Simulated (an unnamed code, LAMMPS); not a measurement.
# Amorphous Si0.40C0.60 (202 atoms): cost and accuracy of settings, part 2 of 2

Aim: see how far forces, energy and pressure of amorphous Si0.40C0.60 (202 atoms) move when the settings change, and what each change costs. A setting counts as converged where the r.m.s. difference of forces stays under 1 % of the r.m.s. force.

unnamed code; Kohn-Sham DFT, PBE, PAW (set soft_2), plane waves.

The cell: 81 Si and 121 C. The quench rate of 100 K/ps far exceeds what a furnace or splat quench reaches. The network of bonds at the start is that of the classical potential that made the cell. The Brillouin zone is sampled at Γ only, in a cell whose shortest periodic width is 13 Å.

So far. Step 4 (Dispersion D3(BJ)+ATM): Forces differ from the reference by 38 meV/Å r.m.s., 4.6 % of their size; the pressure by -2.6 GPa.

## (5) Cutoff 200 eV

A lower cutoff means fewer plane waves; the question is what that does to the forces. It goes from 420 to 200 eV.

This step: Kohn-Sham DFT, PBE, PAW (set soft_2), plane waves (unnamed code).

Input file input.yaml:

```yaml
crystal:
  lattice:
    - [12.9103, 0.0, 0.0]
    - [0.0, 12.9103, 0.0]
    - [0.0, 0.0, 12.9103]
  atoms:
    [... the 202 atom lines of step 3 ...]
kpoints:
  mp_grid: { grid: [1, 1, 1] }
hamiltonian:
  xc: pbe
scf:
  occupations: { method: fermi_dirac, width: 0.025 }
output:
  forces: true
  stress: true
  populations: true
  dos:
    method: { smearing: { sigma: 0.08 } }
    de: 0.1
    projected: { site_lists: { C: [C], Si: [Si] } }
  eigenvalues: true
basis:
  ecutwfc: "200 eV"
```

Launch:

```
> dft run input.yaml --threads 4 --pin off --max-ram 8192MiB --backend cpu --events-out ev --progress --plain --runs-dir out
```

Numbers of over 12 decimals in the logs are rounded to 6 here.

Output:

```text
Warning: basis.ecutwfc = 200 eV is below the records' recommended 420 eV, and the density's cutoff is lower with it unless basis.ecutrho_ratio is high enough to keep the records' density cutoff: compare with a run at a higher cutoff
[...]
Crystal: 202 atoms, lattice volume = 2151.835 Å³
Basis set: ecut = 200 eV, 13805 PW (Γ), exchange–correlation on 120×120×120 points (8 copies of the dense FFT grid, shifted against one another)
Bands: 606, of which v1, the nominal top of the filled ones, is band 404 counted from 1 (403 counted from 0)
Symmetry: 1 space group operations
[...]
k-points: 1
[...]
SCF iter   1: F=—  HF=-81526.417218 eV  |F-HF|=—  |Δ(HF+E_count)|=         —  Δρ=4.38e-2  dr2=3.23e1  ethr=1.77e-3  ⟨swp⟩=6.0  Hψ=2767  notcnv=0  defer=52
[...]
SCF iter  11: F=-81520.649161 eV  HF=-81520.649161 eV  |F-HF|=1.43e-8  |Δ(HF+E_count)|=   3.67e-9  Δρ=9.32e-7  dr2=3.23e-8  ethr=1.24e-11  ⟨swp⟩=12.0  Hψ=3023  notcnv=0
SCF 1 converged in 11 iterations: F = -81520.649161 eV  dr2 = 3.23e-8
[...]
SCF converged after 11 iterations
Free energy (F): -81520.649161 eV
[...]
Internal energy: -81520.498731 eV  (E = F + TS)
E sigma→0 (E₀):  -81520.573946 eV
Entropy (-TS):   -0.150430 eV (-0.745 meV/atom)
Fermi energy:    9.568792 eV
[...]
--- Forces (eV/Å), atoms counted from 1 ---
  atom   1  Si    -0.76573746    -0.05023814     0.35805785
  atom   2  Si    -0.19910686    -0.06701562    -0.59246651
  atom   3  Si     0.60303353     0.73920675     0.73778341
  atom   4  Si     0.93310568     0.48858325     0.02775953
  atom   5  Si    -0.19903716     0.27977819    -0.01361400
  atom   6  Si     0.82515595     0.14191267    -0.74626520
  atom   7  Si     0.47354376    -0.27593035    -0.23725403
  atom   8  Si    -0.35959033     0.18825464     1.31871650
  atom   9  Si    -0.28029073     0.37601437    -0.36224086
  atom  10  Si     0.29319312    -0.54627366    -0.35623838
  atom  11  Si    -0.90700084     0.29672260    -1.16823459
  atom  12  Si     0.58395290    -0.23613114    -0.00923610
  atom  13  Si     0.69639550    -0.96990472     0.01890593
  atom  14  Si    -0.00756558    -0.26433528    -0.22787517
[...]
atom 201  C      0.41893341    -0.79310678     1.14888123
  atom 202  C      0.51919574     0.99209780    -1.11430470
  max |Σ_I F_I| component: 1.72e-3 eV/Å
--- Stress (GPa, compression-positive) ---
       13.465166       0.895970      -0.768506
        0.895970      13.583040      -0.001491
       -0.768506      -0.001491      17.368707
  P = ⅓ Tr σ = 14.8056 GPa (148.056 kbar)
--- Band table (eV) ---
[...]
--- Löwdin populations: 202 sites ---
  site symbol       q [e]
     0     Si      3.7048
     1     Si      3.2264
     2     Si      3.1140
[...]
201      C      4.6298
  spilling = 0.010107 (of n_electrons = 808.000000)
```

It took 30 s on 4 threads of Arm Neoverse V2, shared host; peak memory 1.4 GiB.

The program notes that the cutoff lies under the one recommended for these potentials.

Forces differ from the reference by 449 meV/Å r.m.s., 54 % of their size, far over a tolerance of 1 %; the energy by +986 meV/atom and the pressure by +10 GPa. The setting is coarser than the default on purpose.

## (6) Cutoff 250 eV

The basis is cut, and this run measures the price in accuracy. It goes from 420 to 250 eV.

input.yaml, as its differences from that of step 5:

```diff
@@ -23,2 +23,2 @@
 basis:
-  ecutwfc: "200 eV"
+  ecutwfc: "250 eV"
```

Output:

```text
[...]
Crystal: 202 atoms, lattice volume = 2151.835 Å³
Basis set: ecut = 250 eV, 19381 PW (Γ), exchange–correlation on 144×144×144 points (8 copies of the dense FFT grid, shifted against one another)
Bands: 606, of which v1, the nominal top of the filled ones, is band 404 counted from 1 (403 counted from 0)
Symmetry: 1 space group operations
[...]
k-points: 1
[...]
SCF iter   1: F=—  HF=-81663.026621 eV  |F-HF|=—  |Δ(HF+E_count)|=         —  Δρ=1.96e-2  dr2=8.33e0  ethr=1.77e-3  ⟨swp⟩=6.0  Hψ=2789  notcnv=0  defer=60
[...]
SCF iter  10: F=-81662.360881 eV  HF=-81662.360881 eV  |F-HF|=3.34e-8  |Δ(HF+E_count)|=   2.11e-8  Δρ=1.16e-6  dr2=7.83e-8  ethr=1.24e-11  ⟨swp⟩=13.0  Hψ=3011  notcnv=0
SCF 1 converged in 10 iterations: F = -81662.360881 eV  dr2 = 7.83e-8
[...]
SCF converged after 10 iterations
Free energy (F): -81662.360881 eV
[...]
Internal energy: -81662.212835 eV  (E = F + TS)
E sigma→0 (E₀):  -81662.286858 eV
Entropy (-TS):   -0.148046 eV (-0.733 meV/atom)
Fermi energy:    9.455039 eV
[...]
--- Forces (eV/Å), atoms counted from 1 ---
  atom   1  Si    -0.60079643    -0.22661745     0.41522769
  atom   2  Si     0.03780149    -0.11115742    -0.26582022
  atom   3  Si     0.49241813     0.74392953     0.73173536
  atom   4  Si     0.67787686     0.42457120     0.02118483
  atom   5  Si    -0.18799389     0.11541999     0.06604022
  atom   6  Si     0.76393001     0.03732994    -0.69856078
  atom   7  Si     0.33423782    -0.36294291    -0.19702115
  atom   8  Si    -0.23670966     0.26688454     1.26126716
  atom   9  Si    -0.09912090     0.38198736    -0.41325677
  atom  10  Si     0.15517366    -0.34084249    -0.25810447
  atom  11  Si    -0.75868521     0.31677488    -1.10322257
  atom  12  Si     0.54178228    -0.13816079     0.02215087
  atom  13  Si     0.64699308    -1.07044010    -0.03762598
  atom  14  Si     0.10123720    -0.03334746    -0.12104847
[...]
atom 201  C     -0.01128290    -0.24957131     0.63763827
  atom 202  C      0.55805281     0.47803572    -1.04539192
  max |Σ_I F_I| component: 9.19e-5 eV/Å
--- Stress (GPa, compression-positive) ---
        6.576300       1.141986      -0.847982
        1.141986       6.382756       0.059555
       -0.847982       0.059555      10.579559
  P = ⅓ Tr σ = 7.8462 GPa (78.462 kbar)
--- Band table (eV) ---
[...]
--- Löwdin populations: 202 sites ---
  site symbol       q [e]
     0     Si      3.7014
     1     Si      3.2193
     2     Si      3.1059
[...]
201      C      4.6316
  spilling = 0.010094 (of n_electrons = 808.000000)
```

It took 35 s on 4 threads; peak memory 1.9 GiB; 2.3 min of CPU time.

Forces differ from the reference by 203 meV/Å r.m.s., 24 % of their size, far over a tolerance of 1 %; the energy by +285 meV/atom and the pressure by +3.4 GPa. The setting is coarser than the default on purpose.

## (7) Accuracy high

The program's preset is set to high. The cutoff stays at 420 eV, so this doesn't test the plane-wave basis.

input.yaml, as its differences from that of step 6:

```diff
@@ -18,3 +18,3 @@
   dos:
-    method: { smearing: { sigma: 0.08 } }
+    method: { smearing: { sigma: 0.1 } }
     de: 0.1
@@ -22,3 +22,2 @@
   eigenvalues: true
-basis:
-  ecutwfc: "250 eV"
+accuracy: high
```

Output:

```text
[...]
Crystal: 202 atoms, lattice volume = 2151.835 Å³
Basis set: ecut = 420 eV, 42115 PW (Γ), exchange–correlation on 200×200×200 points (8 copies of the dense FFT grid, shifted against one another)
Bands: 606, of which v1, the nominal top of the filled ones, is band 404 counted from 1 (403 counted from 0)
Symmetry: 1 space group operations
[...]
k-points: 1
[...]
SCF iter   1: F=—  HF=-81720.528216 eV  |F-HF|=—  |Δ(HF+E_count)|=         —  Δρ=9.71e-3  dr2=5.11e0  ethr=1.77e-3  ⟨swp⟩=5.0  Hψ=2542  notcnv=0  defer=167
[...]
SCF iter  11: F=—  HF=-81719.916891 eV  |F-HF|=—  |Δ(HF+E_count)|=   2.69e-9  Δρ=2.84e-7  dr2=7.02e-9  ethr=5.27e-12  ⟨swp⟩=2.0  Hψ=533  notcnv=0
SCF iter  12: F=-81719.916891 eV  HF=-81719.916891 eV  |F-HF|=4.37e-10  |Δ(HF+E_count)|=  4.07e-10  Δρ=1.03e-7  dr2=7.49e-10  ethr=1.00e-12  ⟨swp⟩=4.0  Hψ=1699  notcnv=0
SCF 1 converged in 12 iterations: F = -81719.916891 eV  dr2 = 7.49e-10
[...]
SCF converged after 12 iterations
Free energy (F): -81719.916891 eV
[...]
Internal energy: -81719.768914 eV  (E = F + TS)
E sigma→0 (E₀):  -81719.842903 eV
Entropy (-TS):   -0.147977 eV (-0.733 meV/atom)
Fermi energy:    9.401182 eV
[...]
Σ components = -81719.916891   (vs F -81719.916891, Δ=0.00e0)
--- Forces (eV/Å), atoms counted from 1 ---
  atom   1  Si    -0.58415563    -0.26664445     0.44313059
  atom   2  Si     0.15562269    -0.07978761    -0.21293584
  atom   3  Si     0.49613227     0.75012158     0.79956453
  atom   4  Si     0.59573774     0.34266460    -0.03420076
[...]
atom 202  C      0.55354246     0.09046238    -0.98499008
  max |Σ_I F_I| component: 1.55e-5 eV/Å
--- Stress (GPa, compression-positive) ---
        3.339791       1.137454      -0.861804
        1.137454       2.877911       0.145836
       -0.861804       0.145836       7.151576
  P = ⅓ Tr σ = 4.4564 GPa (44.564 kbar)
--- Band table (eV) ---
[...]
--- Löwdin populations: 202 sites ---
  site symbol       q [e]
     0     Si      3.7000
     1     Si      3.2184
     2     Si      3.1070
[...]
201      C      4.6292
  spilling = 0.010146 (of n_electrons = 808.000000)
```

Wall time 68 s (4 threads); peak memory 3.5 GiB.

Forces differ from the reference by 0.007 meV/Å r.m.s., 9.0e-4 % of their size, well within a tolerance of 1 %.

## (8) What each setting buys

Differences are against the plane-wave reference (Kohn-Sham DFT, PBE, PAW (set soft_2), plane waves), whose r.m.s. force component is 0.833 eV/Å. Energies are set beside the reference only for runs with its functional, potentials and electron count. The program adds a Pulay correction for the finite basis to its stress, so pressure follows the cutoff otherwise than in a code without one. Times are for 4 threads of Arm Neoverse V2, shared host. The reference's time includes ELF and grids, which some other runs skip.

| run | Δ force, r.m.s. (meV/Å) | share of r.m.s. force (%) | Δ energy (meV/atom) | Δ pressure (GPa) | cycles | time | host memory (GiB) |
| --- | --- | --- | --- | --- | --- | --- | --- |
| reference | - | - | - | - | 10 | 67 s | 3.3 |
| dispersion D3(BJ)+ATM | 38.3 | 4.60 | - | -2.57 | 10 | 67 s | 3.3 |
| cutoff 200 eV | 449 | 53.9 | 986 | 10.3 | 11 | 30 s | 1.4 |
| cutoff 250 eV | 203 | 24.4 | 285 | 3.39 | 10 | 35 s | 1.9 |
| accuracy high | 0.007 | 9.0e-4 | 0 | 0 | 12 | 68 s | 3.5 |

## (9) What the reference run shows

With the settings judged, the reference run is read for its physics.

Length of the force by element:

| element | coordination | atoms | mean length of the force (eV/Å) | spread | least | most |
| --- | --- | --- | --- | --- | --- | --- |
| C | all | 121 | 1.45 | 0.730 | 0.150 | 3.47 |
| Si | all | 81 | 1.01 | 0.47 | 0.172 | 2.19 |

Löwdin charges by element (they lack the spilled electrons, 0.041 e an atom on average):

```csv
element,coordination,atoms,mean charge (e),spread,least,most
C,all,121,-0.341,0.220,-0.919,0.0915
Si,all,81,0.611,0.200,0.116,1.03
```

Density of states as counts of states in windows of 1 eV (from the Fermi level), total and the larger projections:

```
from (eV)  to (eV)  total   C p  Si p  Si s  C s
      -10       -9   44.4  22.0   6.6   9.7  5.9
       -9       -8   52.8  29.9   7.9  10.1  4.6
       -8       -7   58.5  36.4   9.8   8.3  3.6
       -7       -6   65.5  41.8  13.3   6.6  3.5
       -6       -5   65.5  40.9  16.1   5.1  3.0
       -5       -4   64.6  38.6  18.4   4.5  2.7
       -4       -3   63.5  34.3  22.3   3.8  2.4
       -3       -2   62.3  32.2  23.6   3.2  2.3
       -2       -1   57.9  28.4  23.2   2.8  2.3
       -1        0   47.4  24.9  15.8   2.6  2.3
        0        1   45.2  23.0  14.6   2.8  2.4
        1        2   45.6  18.0  16.4   4.0  3.3
        2        3   51.7  15.7  19.1   6.0  4.4
        3        4   61.5  14.9  23.0   7.7  5.7
        4        5   70.8  15.5  26.8   8.5  6.2
```

Between -19 and -10 eV lie 223 more states.

The levels nearest the highest filled one (over half full), pooled over k-points and spins:

```
level less the highest filled one (eV)  occupation
                                -0.171        2.00
                                -0.140        2.00
                               -0.0834        1.95
                               -0.0544        1.85
                               -0.0292        1.64
                                     0        1.17
                                0.0195       0.784
                                0.0318       0.566
                                 0.111       0.032
                                 0.128       0.017
                                 0.219           0
                                 0.225           0
```

Valence density in the bc plane at fractional x = 0.296, with atoms of Si and C within 0.2 Å of it. It is the smooth field of the valence electrons, not physical close to the nuclei.

Ten even steps from '0' (0.0 e/Å³) to '9' (1.9 e/Å³), each cell a mean:
```
3210012101221111110000000000001489965
5421234321100000000000000000001356555
6887776410000000000000000000111221112
5998654210000000000001232100111111001
4653111111100000000014885200112321101
2321000134421000000014897210013665321
0111000158852222110002598521014899631
1243211368532233211112599852113565321
1378766897210122112457897631101111000
1389977886200011112589852100000000000
2598522343100000001257620000000000001
6995100000000000000123310000111000012
5763100000000000000111111012453100002
1111000000111100001222111013797200000
0100000001110111011332100013795200000
2211000001100234444321000025884100001
2211000001111247985210000126995200012
1122210001111124774100000013553100011
1135653110000001221000000000110000000
0137996210000000000001100000000000000
0024664100000000000011111000000000000
0001222100000011222210011100000000000
0000011111111124553320011000000122100
1000011101222123432111111000001366521
```
Columns run along b (12.9 Å), rows up along c (12.9 Å). Atoms in or near the plane, at fractional coordinates: Si at (0.21, 0.99), Si at (0.59, 0.07), Si at (0.31, 0.35), C at (0.77, 0.30), C at (0.44, 0.29), C at (0.78, 0.42), C at (0.86, 0.71), C at (0.57, 0.59), C at (0.09, 0.60), C at (0.20, 0.61), C at (0.89, 0.97), C at (0.04, 0.50), C at (0.65, 0.67), C at (0.12, 0.17) and more.

ELF in the bc plane at fractional x = 0.296, with atoms of Si and C within 0.2 Å of it. It is the smooth field of the valence electrons, not physical close to the nuclei.

Values, 13 rows by 16 columns, each cell a mean:
```
0.65 0.24 0.59 0.53 0.59 0.50 0.38 0.27 0.12 0.16 0.19 0.08 0.28 0.73 0.52 0.72
0.61 0.63 0.67 0.56 0.20 0.23 0.53 0.36 0.11 0.24 0.32 0.38 0.67 0.56 0.47 0.35
0.81 0.56 0.31 0.29 0.40 0.19 0.31 0.23 0.24 0.54 0.58 0.47 0.53 0.74 0.60 0.39
0.39 0.44 0.12 0.53 0.61 0.47 0.62 0.41 0.20 0.53 0.66 0.44 0.36 0.64 0.63 0.67
0.70 0.66 0.61 0.54 0.53 0.28 0.62 0.46 0.72 0.61 0.51 0.62 0.27 0.44 0.43 0.33
0.58 0.64 0.58 0.54 0.45 0.16 0.42 0.29 0.65 0.63 0.42 0.11 0.10 0.08 0.05 0.25
0.49 0.51 0.14 0.14 0.14 0.19 0.24 0.09 0.37 0.54 0.41 0.23 0.51 0.53 0.16 0.57
0.21 0.22 0.06 0.34 0.53 0.47 0.30 0.20 0.68 0.67 0.34 0.42 0.51 0.65 0.17 0.12
0.64 0.41 0.12 0.40 0.53 0.44 0.79 0.54 0.55 0.36 0.22 0.55 0.54 0.57 0.17 0.53
0.45 0.67 0.53 0.37 0.65 0.39 0.56 0.51 0.26 0.22 0.29 0.46 0.49 0.51 0.32 0.55
0.37 0.62 0.53 0.44 0.24 0.09 0.16 0.23 0.18 0.58 0.27 0.07 0.10 0.23 0.33 0.23
0.25 0.44 0.50 0.29 0.19 0.20 0.47 0.49 0.48 0.35 0.43 0.24 0.15 0.31 0.18 0.07
0.26 0.15 0.41 0.41 0.75 0.62 0.77 0.79 0.73 0.32 0.36 0.13 0.21 0.71 0.58 0.31
```
Columns run along b (12.9 Å), rows up along c (12.9 Å). Atoms in or near the plane, at fractional coordinates: Si at (0.21, 0.99), Si at (0.59, 0.07), Si at (0.31, 0.35), C at (0.77, 0.30), C at (0.44, 0.29), C at (0.78, 0.42), C at (0.86, 0.71), C at (0.57, 0.59), C at (0.09, 0.60), C at (0.20, 0.61), C at (0.89, 0.97), C at (0.04, 0.50), C at (0.65, 0.67), C at (0.12, 0.17) and more.

Mean Löwdin charges: C -0.34, Si +0.61 e (they miss 1.0 % of the electrons, so they add up to more than the cell's charge). Within 0.4 eV of the Fermi level the largest share is C p (56 % of the projected weight).

## (10) Distances and neighbours

Bonds and neighbours are counted at the geometry of the runs.

Density 2.88 g/cm³, 10.65 Å³ an atom.

Pair distribution functions g(r), in bins of 0.1 Å:

```
r (Å)  total   C-C  C-Si  Si-Si
 1.35   0.00  0.00  0.00   0.00
 1.45   2.86  7.98  0.00   0.00
 1.55   1.42  3.95  0.00   0.00
 1.65   0.03  0.09  0.00   0.00
 1.75   0.21  0.00  0.45   0.00
 1.85   1.86  0.00  3.87   0.00
 1.95   1.91  0.00  3.98   0.00
 2.05   0.42  0.00  0.88   0.00
 2.15   0.02  0.00  0.04   0.00
 2.25   0.20  0.00  0.04   1.12
 2.35   0.56  0.17  0.00   3.13
 2.45   0.75  1.55  0.00   1.22
 2.55   1.10  2.46  0.34   0.32
 2.65   0.70  0.86  0.82   0.00
 2.75   1.03  0.47  1.79   0.00
 2.85   1.26  0.52  2.23   0.00
 2.95   1.80  0.92  1.87   3.56
 3.05   1.37  1.05  1.43   1.90
 3.15   1.18  1.23  0.88   1.99
 3.25   1.10  1.13  0.86   1.73
 3.35   1.21  1.04  1.21   1.59
 3.45   1.18  1.12  1.25   1.10
 3.55   1.03  0.89  1.07   1.20
 3.65   1.17  1.42  1.09   0.82
 3.75   0.85  1.07  0.76   0.67
 3.85   0.87  0.98  0.85   0.66
 3.95   0.91  0.88  1.01   0.70
 4.05   0.88  0.82  1.04   0.54
 4.15   0.91  0.87  0.87   1.12
 4.25   0.89  0.90  0.87   0.92
 4.35   0.91  1.13  0.81   0.74
 4.45   0.86  1.00  0.82   0.63
 4.55   0.94  1.09  0.88   0.78
 4.65   0.92  1.08  0.88   0.68
 4.75   1.04  1.06  1.08   0.88
 4.85   1.05  1.06  1.08   0.95
 4.95   1.02  0.93  1.03   1.21
 5.05   0.97  0.94  0.98   1.05
 5.15   0.96  0.92  0.98   1.04
 5.25   0.98  0.88  1.00   1.12
 5.35   1.02  0.97  0.99   1.22
 5.45   0.99  0.95  0.98   1.07
 5.55   1.10  1.12  1.06   1.15
 5.65   1.08  0.97  1.16   1.09
```

A closer look about C148, which bears the longest force: 14 atoms, nearest first, numbered in the order of the input, with positions taken from that point.

```
atom      x      y      z  distance (Å)  Löwdin charge (e)     Fx     Fy  Fz (eV/Å)
C148   0.00   0.00   0.00          0.00              -0.27   0.96  -3.21       0.93
C128   0.24   1.41   0.20          1.44              -0.14  -0.80   0.30       0.55
C154   1.15  -0.88   0.16          1.46              -0.24  -1.54   2.29      -1.01
Si43  -1.79  -0.61   0.10          1.90               0.75   0.10   0.30      -0.13
C191   1.11   1.82  -0.94          2.33              -0.62   2.33   0.45      -1.04
C127   0.75   1.65   1.61          2.42               0.03   1.24  -0.69       0.13
Si65   0.96   0.48  -2.37          2.60               0.54  -0.76   0.23       0.09
C160   2.56  -0.59  -0.25          2.64              -0.37   0.37   0.15       1.50
Si54   0.73  -2.61   0.45          2.75               0.45   0.68  -1.01       0.49
Si22  -1.39   2.49   0.39          2.87               0.83  -0.18   0.14       1.32
 C90  -2.28   0.10   1.78          2.90              -0.36  -0.97  -0.32      -0.59
C166   1.56   0.69   2.41          2.95              -0.29  -1.11   1.45      -0.24
Si72  -0.85  -0.53   2.89          3.06               0.61  -0.55  -0.96       0.62
Si77   0.10  -2.38  -1.94          3.07               0.50  -1.17   1.04       0.43
```

## (11) Summary of results

| Item | Value |
| --- | --- |
| free energy per atom | -404.5540 eV/atom |
| pressure | 4.456 GPa |
| r.m.s. force component | 0.8327 eV/Å |
| wall time of the 5 DFT runs | 4.5 min |

In words: Tightening the reference moves its forces by 9.0e-4 % with the preset high at the same cutoff, within the tolerance. No finished run tests a higher cutoff or a denser k-mesh on its own, so convergence there is open, and in a cell without a clear gap sampling can be the largest error. Of the other numerical variants, cutoff 250 eV (24 %) and cutoff 200 eV (54 %) lie over 1 %. The change to dispersion D3(BJ)+ATM moves the forces by 38 meV/Å r.m.s. (4.6 %).

6 levels are partly filled, by over 2 % (at Γ alone): no clear gap opens at this level. Levels of broken or missing bonds inside a gap of the host would look the same.

What to keep in mind: The geometry was minimised with a classical potential after classical dynamics and isn't relaxed at this level: its force components are 0.83 eV/Å r.m.s. The stress is far from hydrostatic: its diagonal is 3.3, 2.9, 7.2 GPa, compression counted positive. The pressure of 4.5 GPa belongs to a cell and atoms that aren't relaxed at this level.

[Logs are printed without paths, hosts, clocks, repeated set-up lines and the standing remarks that a program may print on its own settings, such as how far it seeks lower states.]

[Hosts, paths, dates, database ids (printed as entryN), source tags and the programs' standing remarks are cut or masked in the printed files.]
